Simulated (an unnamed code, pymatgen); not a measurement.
# Simulating diffraction from Mg₃FeS₄

Aim: the powder lines of Mg3FeS4, from the structure by a short script. A made-up structure: cell and coordinates come from a PBEsol relaxation of a made-up starting structure.

Library: pymatgen 2026.9.24; kinematic powder X-ray diffraction, neutral independent atoms without anomalous dispersion, Lorentz-polarisation factor of an unpolarised beam without monochromator.

## Run 1: Cu Kα1 X-rays, λ = 1.54056 Å

Contents of POSCAR:

```
sample
1.0
    5.5642765300     0.0000000000     0.0000000000
    0.0000000000     5.5642765300     0.0000000000
    0.0000000000     0.0000000000     5.5642765300
Fe S Mg
1 4 3
Direct
0.00000000 0.00000000 0.00000000
0.23992000 0.23992000 0.23992000
0.23992000 0.76008000 0.76008000
0.76008000 0.23992000 0.76008000
0.76008000 0.76008000 0.23992000
0.00000000 0.50000000 0.50000000
0.50000000 0.00000000 0.50000000
0.50000000 0.50000000 0.00000000
```

File run.py:

```python
from pymatgen.analysis.diffraction.xrd import XRDCalculator
from pymatgen.core import Structure

s = Structure.from_file("POSCAR")
print(s.composition.formula, "|", len(s), "sites | density %.3f g/cm^3" % s.density)
calc = XRDCalculator(wavelength="CuKa1")
pat = calc.get_pattern(s, two_theta_range=(0, 85))
print("2theta      d       I   hkl x multiplicity")
for tt, d, i, hkls in zip(pat.x, pat.d_hkls, pat.y, pat.hkls):
    if i >= 2:
        print("%7.3f %7.4f %7.2f  " % (tt, d, i) + " ".join("(" + " ".join(map(str, h["hkl"])) + ")x%d" % h["multiplicity"] for h in hkls))
```

```console
$ python run.py
```

```text
Mg3 Fe1 S4 | 8 sites | density 2.477 g/cm^3
2theta      d       I   hkl x multiplicity
 15.914  5.5643   14.01  (1 0 0)x6
 22.580  3.9345    7.91  (1 1 0)x12
 27.746  3.2125  100.00  (1 1 1)x8
 36.064  2.4884    2.51  (2 1 0)x24
 39.643  2.2716    4.04  (2 1 1)x24
 46.102  1.9673   65.62  (2 2 0)x12
 49.076  1.8548    2.64  (3 0 0)x6 (2 2 1)x24
 54.662  1.6777   37.87  (3 1 1)x24
 59.885  1.5433    2.60  (3 2 0)x24
 62.392  1.4871    2.00  (3 2 1)x48
 67.247  1.3911    9.66  (4 0 0)x6
 74.230  1.2765   14.34  (3 3 1)x24
```

Time and hardware: 1.6 s on 4 threads of Arm Neoverse V1, on a shared host, peak memory 0.17 GiB.

12 lines are printed; the strongest is 111 at 27.75° (d = 3.212 Å).

**Reading.** The cell of run 1 is cubic, P-43m. In the true structure no condition holds for general hkl: the lattice is primitive. The space group sets no further condition on zones or rows. Absences alone leave P23, Pm-3, P432, P-43m and Pm-3m; intensities must choose among them.

[Logs are printed without paths, hosts, clocks, repeated set-up lines and the standing remarks that a program may print on its own settings, such as how far it seeks lower states.]

[A formula made up here can match a known compound.]
